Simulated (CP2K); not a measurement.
## Core excitations of styrene

Where do the core excitations of styrene lie (C K edge), and which settings decide that?

Method: linear-response TDDFT with core-valence separation, all-electron GAPW, in CP2K 2026.2.

### Step 1. Starting point

Bond lengths: C1–C2 1.340 Å, C2–C3 1.474 Å, C3–C4 1.401 Å, C4–C5 1.399 Å, C5–C6 1.392 Å, C6–C7 1.392 Å, C3–C8 1.404 Å, C7–C8 1.398 Å, C1–H9 1.086 Å, C1–H10 1.083 Å, C2–H11 1.089 Å, C4–H12 1.086 Å, C5–H13 1.087 Å, C6–H14 1.087 Å. Angles: C1–C2–C3 126.7°, C1–C2–H11 117.6°, C3–C2–H11 115.7°, C2–C1–H9 120.0°, C2–C1–H10 123.5°, H9–C1–H10 116.5°, C2–C3–C4 123.6°, C2–C3–C8 118.3°, C4–C3–C8 118.1°, C3–C4–C5 120.9°, C3–C4–H12 121.1°, C5–C4–H12 118.0°, C4–C5–C6 120.2°, C4–C5–H13 119.8°.

### Step 2. Geometry

The start structure is a rough guess, built from the bonding pattern.

The input, run.inp:

```
&GLOBAL
  PROJECT mol
  RUN_TYPE GEO_OPT
  PRINT_LEVEL LOW
  PREFERRED_DIAG_LIBRARY SCALAPACK
&END GLOBAL
&MOTION
  &GEO_OPT
    OPTIMIZER BFGS
    MAX_ITER 60
    MAX_FORCE 6.0E-4
    MAX_DR 6.0E-3
    RMS_DR 3.0E-3
  &END GEO_OPT
&END MOTION
&FORCE_EVAL
  &DFT
    BASIS_SET_FILE_NAME BASIS_MOLOPT_UZH
    POTENTIAL_FILE_NAME POTENTIAL_UZH
    CHARGE 0
    &MGRID
      CUTOFF 320
      REL_CUTOFF 40
    &END MGRID
    &SCF
      EPS_SCF 1.0E-6
      MAX_SCF 60
    &END SCF
    &XC
      &XC_FUNCTIONAL PBE
      &END XC_FUNCTIONAL
    &END XC
  &END DFT
  &SUBSYS
    &CELL
      ABC 15 15 15
      PERIODIC XYZ
    &END CELL
    &TOPOLOGY
      &CENTER_COORDINATES
      &END CENTER_COORDINATES
    &END TOPOLOGY
    &COORD
      C    -2.764500   -0.745300   -0.287500
      C    -1.901200    0.271000   -0.157900
      C    -0.436200    0.172000   -0.030600
      C     0.261300   -1.043600   -0.029500
      C     1.654500   -1.071900    0.094900
      C     2.370700    0.115300    0.219900
      C     1.694900    1.331800    0.220800
      C     0.302600    1.358800    0.096400
      H    -3.828700   -0.545900   -0.373500
      H    -2.463300   -1.785400   -0.313200
      H    -2.308500    1.280600   -0.143400
      H    -0.261400   -1.990500   -0.124800
      H     2.178000   -2.024500    0.093700
      H     3.452800    0.092000    0.316400
      H     2.248500    2.261900    0.318000
      H    -0.199500    2.323800    0.100100
    &END COORD
    &KIND C
      BASIS_SET TZV2P-MOLOPT-PBE-GTH-q4
      POTENTIAL GTH-PBE-q4
    &END KIND
    &KIND H
      BASIS_SET TZV2P-MOLOPT-PBE-GTH-q1
      POTENTIAL GTH-PBE-q1
    &END KIND
  &END SUBSYS
&END FORCE_EVAL
```

Run with:

```bash
> OMP_NUM_THREADS=2 cp2k.psmp -i run.inp -o run.out
```

Numbers of over 12 decimals in the logs are rounded to 6 here.

What it wrote:

```text
 [... set-up and first SCF ...]
    18 DIIS/Diag.  0.50E-06    1.9     0.00000034       -50.2328853620 -3.48E-13
  *** SCF run converged in    18 steps ***
  Electronic density on regular grids:        -39.9999999998        0.0000000002
  Core density on regular grids:               39.9999999968       -0.0000000032
  Total charge density on r-space grids:       -0.0000000030
  Total charge density g-space grids:          -0.0000000030
  Overlap energy of the core charge distribution:               4.90902e-06
[...]
Total charge density on r-space grids:       -0.0000000029
  Total charge density g-space grids:          -0.0000000029
  Overlap energy of the core charge distribution:               4.44242e-06
  Self energy of the core charge distribution:               -117.904159
  Core Hamiltonian energy:                                     37.222780
  Hartree energy:                                              47.176758
  Exchange-correlation energy:                                -16.728768
  Total energy:                                               -50.233384
 ENERGY| Total FORCE_EVAL ( QS ) energy [hartree]            -50.233384
```

The job ended after 2.2 min (2 threads of Arm Neoverse V1, shared host; peak memory 1.6 GiB).

The optimisation converged. Bond lengths (Å): C1–C2 1.344, C2–C3 1.469, C3–C4 1.410, C3–C8 1.409, C4–C5 1.393, C5–C6 1.401, C6–C7 1.398, C7–C8 1.396, C–H 1.089 to 1.095.

### Step 3. C K edge, PBEh(45%), aug-cc-pVDZ

One atom of each bonding pattern is excited: C1 (bonded to C and 2 H), C2 (bonded to 2 C and H), C3 (bonded to 3 C), C4 (bonded to 2 C and H), C5 (bonded to 2 C and H) and C6 (bonded to 2 C and H). In this conformer some atoms with the same bonds differ in their surroundings; their lines aren't computed.

The input, run.inp:

```
&GLOBAL
  PROJECT mol
  RUN_TYPE ENERGY
  PRINT_LEVEL LOW
  PREFERRED_DIAG_LIBRARY SCALAPACK
&END GLOBAL
&FORCE_EVAL
  &DFT
    BASIS_SET_FILE_NAME EMSL_BASIS_SETS
    POTENTIAL_FILE_NAME POTENTIAL
    AUTO_BASIS RI_XAS MEDIUM
    CHARGE 0
    &MGRID
      CUTOFF 300
      REL_CUTOFF 50
      NGRIDS 5
    &END MGRID
    &QS
      METHOD GAPW
    &END QS
    &POISSON
      PERIODIC NONE
      PSOLVER WAVELET
    &END POISSON
    &SCF
      SCF_GUESS ATOMIC
      EPS_SCF 1.0E-07
      MAX_SCF 60
    &END SCF
    &XC
      &XC_FUNCTIONAL
        &HYB_GGA_XC_PBEH
          _BETA 0.45
        &END HYB_GGA_XC_PBEH
      &END XC_FUNCTIONAL
      &HF
        FRACTION 0.45
        &MEMORY
          MAX_MEMORY 6000
        &END MEMORY
      &END HF
    &END XC
    &XAS_TDP
      &DONOR_STATES
        DEFINE_EXCITED BY_INDEX
        ATOM_LIST 1 2 3 4 5 6
        STATE_TYPES 1s 1s 1s 1s 1s 1s
        N_SEARCH 8
        LOCALIZE
      &END DONOR_STATES
      TAMM_DANCOFF T
      N_EXCITED 30
      GRID C 150 200
      &KERNEL
        RI_REGION 3
        &XC_FUNCTIONAL
          &HYB_GGA_XC_PBEH
            _BETA 0.45
          &END HYB_GGA_XC_PBEH
        &END XC_FUNCTIONAL
        &EXACT_EXCHANGE
          FRACTION 0.45
        &END EXACT_EXCHANGE
      &END KERNEL
    &END XAS_TDP
    &LOCALIZE
    &END LOCALIZE
  &END DFT
  &SUBSYS
    &CELL
      ABC 16 16 16
      PERIODIC NONE
    &END CELL
    &TOPOLOGY
      &CENTER_COORDINATES
      &END CENTER_COORDINATES
    &END TOPOLOGY
    &COORD
      C    -2.772598   -0.748601   -0.288854
      C    -1.897919    0.262940   -0.157523
      C    -0.436663    0.174228   -0.030215
      C     0.267338   -1.047033   -0.029075
      C     1.655001   -1.072269    0.093945
      C     2.380010    0.119686    0.221322
      C     1.698079    1.339557    0.222165
      C     0.307535    1.363528    0.097334
      H    -3.840615   -0.553401   -0.375221
      H    -2.464535   -1.794356   -0.314136
      H    -2.293222    1.283646   -0.141644
      H    -0.277042   -1.986493   -0.126131
      H     2.177715   -2.029303    0.092915
      H     3.465606    0.093853    0.317821
      H     2.250603    2.274482    0.319191
      H    -0.219294    2.319534    0.098107
    &END COORD
    &KIND C
      BASIS_SET aug-cc-pVDZ
      POTENTIAL ALL
    &END KIND
    &KIND H
      BASIS_SET aug-cc-pVDZ
      POTENTIAL ALL
    &END KIND
  &END SUBSYS
&END FORCE_EVAL
```

What it wrote:

```text
[banner, memory and clock lines left out]
 [... set-up lines ...]
 [... banner ...]
 TOTAL NUMBERS AND MAXIMUM NUMBERS
  Total number of            - Atomic kinds:                                   2
                             - Atoms:                                         16
                             - Shell sets:                                   104
                             - Shells:                                       112
                             - Primitive Cartesian functions:                192
                             - Cartesian basis functions:                    272
                             - Spherical basis functions:                    256
  Maximum angular momentum of the orbital basis functions:                     2
 SCF PARAMETERS         Density guess:                                    ATOMIC
                        max_scf:                                              60
                        max_scf_history:                                       0
                        max_diis:                                              4
                        eps_scf:                                        1.00E-07
                        eps_scf_history:                                0.00E+00
                        eps_diis:                                       1.00E-01
                        eps_eigval:                                     1.00E-05
                        level_shift [a.u.]:                             0.000000
                        Mixing method:                           DIRECT_P_MIXING
                        No outer SCF
 Extrapolation method: initial_guess
 Number of electrons:                                                         56
 Number of occupied orbitals:                                                 28
 Number of molecular orbitals:                                                28
 Number of orbital functions:                                                256
 Number of independent orbital functions:                                    256
 SCF WAVEFUNCTION OPTIMIZATION
  Step     Update method      Time    Convergence         Total energy    Change
     1 P_Mix/Diag. 0.40E+00   40.7     5.18227263      -311.8354725556 -3.12E+02
     2 P_Mix/Diag. 0.40E+00    8.3     2.91008023      -310.5275338191  1.31E+00
     3 P_Mix/Diag. 0.40E+00    8.2     1.68985053      -309.9345965898  5.93E-01
     4 P_Mix/Diag. 0.40E+00    8.2     0.98908271      -309.6525522389  2.82E-01
     5 P_Mix/Diag. 0.40E+00    8.3     0.57793513      -309.5107422727  1.42E-01
     6 P_Mix/Diag. 0.40E+00    8.6     0.33561903      -309.4358178880  7.49E-02
     7 P_Mix/Diag. 0.40E+00    8.1     0.19316315      -309.3946382430  4.12E-02
     8 P_Mix/Diag. 0.40E+00    8.2     0.10993938      -309.3713387251  2.33E-02
     9 P_Mix/Diag. 0.40E+00    8.2     0.06981952      -309.3578871730  1.35E-02
    10 DIIS/Diag.  0.69E-03    8.2     0.07659517      -309.3500155734  7.87E-03
    11 DIIS/Diag.  0.39E-04    8.4     0.00028436      -309.3385164979  1.15E-02
    12 DIIS/Diag.  0.93E-05    8.2     0.00007913      -309.3385165032 -5.32E-09
    13 DIIS/Diag.  0.63E-05    8.1     0.00004155      -309.3385165034 -1.56E-10
    14 DIIS/Diag.  0.71E-06    8.2     0.00000251      -309.3385165035 -9.17E-11
    15 DIIS/Diag.  0.51E-06    8.2     0.00000200      -309.3385165035 -1.82E-12
    16 DIIS/Diag.  0.45E-06    8.2     0.00000052      -309.3385165035 -2.84E-13
    17 DIIS/Diag.  0.15E-06    8.2     0.00000019      -309.3385165035 -1.14E-13
    18 DIIS/Diag.  0.33E-07    8.3     0.00000005      -309.3385165035  5.68E-14
  *** SCF run converged in    18 steps ***
  Electronic density on regular grids:        -41.0745004773       14.9254995227
  Core density on regular grids:               56.0000000000       -0.0000000000
  Hard and soft densities (Lebedev):         -385.1721785234     -370.2466784830
  Total Rho_soft + Rho1_hard - Rho1_soft      -56.0000005177
  Total charge density (r-space):              -0.0000005177
  Total Rho_soft + Rho0_soft (g-space):        -0.0000006000
  Overlap energy of the core charge distribution:               1.74405e-05
  Self energy of the core charge distribution:               -244.185765
  Core Hamiltonian energy:                                    -54.963529
  Hartree energy:                                              99.885477
  Exchange-correlation energy:                                -10.286376
  Hartree-Fock Exchange energy:                               -19.916147
  GAPW| Exc from hard and soft atomic rho1:                   -15.793302
  GAPW| local Eh = 1 center integrals:                        -64.078893
  Total energy:                                              -309.338517
  !===========================================================================!
  !                              XAS TDP                                      !
  !    Starting TDDFPT driven X-rays absorption spectroscopy calculations     !
  !===========================================================================!
  # Create and initialize the XAS_TDP environment
 LOCALIZE| The spread relative to a set of orbitals is computed
 LOCALIZE| Orbitals to be localized: Those with index between          1 and        8
 LOCALIZE| Spread defined by the Berry phase operator
[...]
# Diagonalize localized MOs wrt the KS matrix in the subspace of each excited
    atom for better donor state identification.
  # Assign the relevant subset of the    8  lowest energy MOs to excited atoms
                    Associated    Associated        Distance to   MO spread (Ang^2)
  Spin  MO index    atom index     atom kind    MO center (Ang)   -w_i ln(|z_ij|^2)
     1         1             3             C          6.401E-06           2.757E-02
     1         2             2             C          9.973E-06           2.757E-02
     1         3             5             C          1.236E-06           2.757E-02
     1         5             6             C          4.176E-07           2.757E-02
     1         7             4             C          3.002E-06           2.757E-02
     1         8             1             C          3.751E-06           2.757E-02
  # Integrating the xc kernel on the atomic grids ...
      Excited atom, natoms in RI_REGION:
                 1                    7
                 2                   10
                 3                   12
                 4                   10
                 5                    9
                 6                    9
  # Computing the RI 3-center Coulomb integrals ...
  # Computing the RI 3-center Exchange integrals for batch    1(/   3) of 2 atoms of kind: C
  # Start of calculations for donor state of type 1s for atom   4 of kind C
    The following localized MO(s) have been associated with the donor state(s)
    based on the overlap with the components of a minimal STO basis:
                                             Spin   MO index     overlap(sum)
                                                1          7          0.96979
    The next best overlap for spin 1 is 0.00000 for MO with index    1
    Mulliken population analysis retricted to the associated MO(s) yields:
                                                  Spin  MO index     charge
                                                     1         7      0.967
    Calculations done:
    First singlet XAS excitation energy (eV):                281.098508
  # Start of calculations for donor state of type 1s for atom   6 of kind C
    The following localized MO(s) have been associated with the donor state(s)
    based on the overlap with the components of a minimal STO basis:
                                             Spin   MO index     overlap(sum)
                                                1          5          0.97631
    The next best overlap for spin 1 is 0.00000 for MO with index    1
    Mulliken population analysis retricted to the associated MO(s) yields:
                                                  Spin  MO index     charge
                                                     1         5      0.975
    Calculations done:
    First singlet XAS excitation energy (eV):                281.235282
  # Computing the RI 3-center Exchange integrals for batch    2(/   3) of 2 atoms of kind: C
  # Start of calculations for donor state of type 1s for atom   3 of kind C
    The following localized MO(s) have been associated with the donor state(s)
    based on the overlap with the components of a minimal STO basis:
                                             Spin   MO index     overlap(sum)
                                                1          1          0.97472
    The next best overlap for spin 1 is 0.00000 for MO with index    1
    Mulliken population analysis retricted to the associated MO(s) yields:
                                                  Spin  MO index     charge
                                                     1         1      0.973
    Calculations done:
    First singlet XAS excitation energy (eV):                281.464391
  # Start of calculations for donor state of type 1s for atom   5 of kind C
    The following localized MO(s) have been associated with the donor state(s)
    based on the overlap with the components of a minimal STO basis:
                                             Spin   MO index     overlap(sum)
                                                1          3          0.97130
    The next best overlap for spin 1 is 0.00000 for MO with index    1
    Mulliken population analysis retricted to the associated MO(s) yields:
                                                  Spin  MO index     charge
                                                     1         3      0.969
    Calculations done:
    First singlet XAS excitation energy (eV):                281.415308
  # Computing the RI 3-center Exchange integrals for batch    3(/   3) of 2 atoms of kind: C
  # Start of calculations for donor state of type 1s for atom   1 of kind C
    The following localized MO(s) have been associated with the donor state(s)
    based on the overlap with the components of a minimal STO basis:
                                             Spin   MO index     overlap(sum)
                                                1          8          0.98220
    The next best overlap for spin 1 is 0.00000 for MO with index    1
    Mulliken population analysis retricted to the associated MO(s) yields:
                                                  Spin  MO index     charge
                                                     1         8      0.981
    Calculations done:
    First singlet XAS excitation energy (eV):                280.590527
  # Start of calculations for donor state of type 1s for atom   2 of kind C
    The following localized MO(s) have been associated with the donor state(s)
    based on the overlap with the components of a minimal STO basis:
                                             Spin   MO index     overlap(sum)
                                                1          2          0.98013
    The next best overlap for spin 1 is 0.00000 for MO with index    1
    Mulliken population analysis retricted to the associated MO(s) yields:
                                                  Spin  MO index     charge
                                                     1         2      0.979
    Calculations done:
    First singlet XAS excitation energy (eV):                281.017840
  !===========================================================================!
  !     End of TDDFPT driven X-rays absorption spectroscopy calculations      !
  !===========================================================================!
 ENERGY| Total FORCE_EVAL ( QS ) energy [hartree]           -309.338517
```

Run time: 3.6 min. Hardware: 2 threads; peak memory 4.2 GiB; 6.5 min of CPU time.

(Part 1 of 3 ends here.)

[Banner, clock and machine lines of the logs are left out without a mark of their own.]

[Logs are printed without paths, hosts, clocks, repeated set-up lines and the standing remarks that a program may print on its own settings, such as how far it seeks lower states.]

[Hosts, paths, dates, database ids (printed as entryN), source tags and the programs' standing remarks are cut or masked in the printed files.]
